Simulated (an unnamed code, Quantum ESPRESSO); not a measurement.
# blue phosphorene, 3 layers, AB stacking: the dipole at a withheld member of a series

Method. Quantum ESPRESSO 7.5, PBE, GBRV ultrasoft. Cell and atoms are relaxed without a field with a D3(BJ) correction and then held. Sawtooth field with dipole correction, 17 Å of vacuum in the starting cell, Fermi-Dirac smearing of 0.002 Ry; bands along a path at each field. The series steps the field along the normal.

```
field along the normal  dipole (e Å)
                 0 V/Å         0.000
              0.05 V/Å         0.029
               0.1 V/Å         0.058
               0.2 V/Å         0.116
               0.3 V/Å         0.174
```

To predict: What is the dipole at 0.4 V/Å?

**Fit.** The rows at 0.2 V/Å and 0.3 V/Å give a slope of (0.174 − (0.116))/(0.3 − (0.2)) = 0.58, so a straight line gives 0.232 e Å. A parabola through these and the row at 0.1 V/Å gives 0.232 e Å.

What the calculation gave: 0.233 e Å. The line misses by −0.001 and the parabola by −0.001 e Å. Both misses are under 5 % of the step from the nearer row.

**Limits.** Ions are held; semilocal gaps are too small; in strong fields empty levels can belong to the vacuum; one stacking. Members without a usable value, or on the other side of zero field or charge, are not listed.

Measured cost of this study's runs, whether or not they are used above (PBE, P, 6 atoms), all on 4 MPI ranks of Arm Neoverse V1, shared host:

| program | run | k-mesh | cutoff | runs | wall time |
| --- | --- | --- | --- | --- | --- |
| Quantum ESPRESSO's pw.x | SCF | 12×12×1 | 40 Ry | 11 | 81 s to 3.5 min each |
| Quantum ESPRESSO's pp.x | post-processing | – | – | 11 | 0.86 to 0.87 s each |
| Quantum ESPRESSO's pw.x | bands at fixed density | – | 40 Ry | 10 | 46 to 48 s each |

Each time is that of one step. Some steps read the files of earlier runs, which need not all be listed here.

[Logs are printed without paths, hosts, clocks, repeated set-up lines and the standing remarks that a program may print on its own settings, such as how far it seeks lower states.]
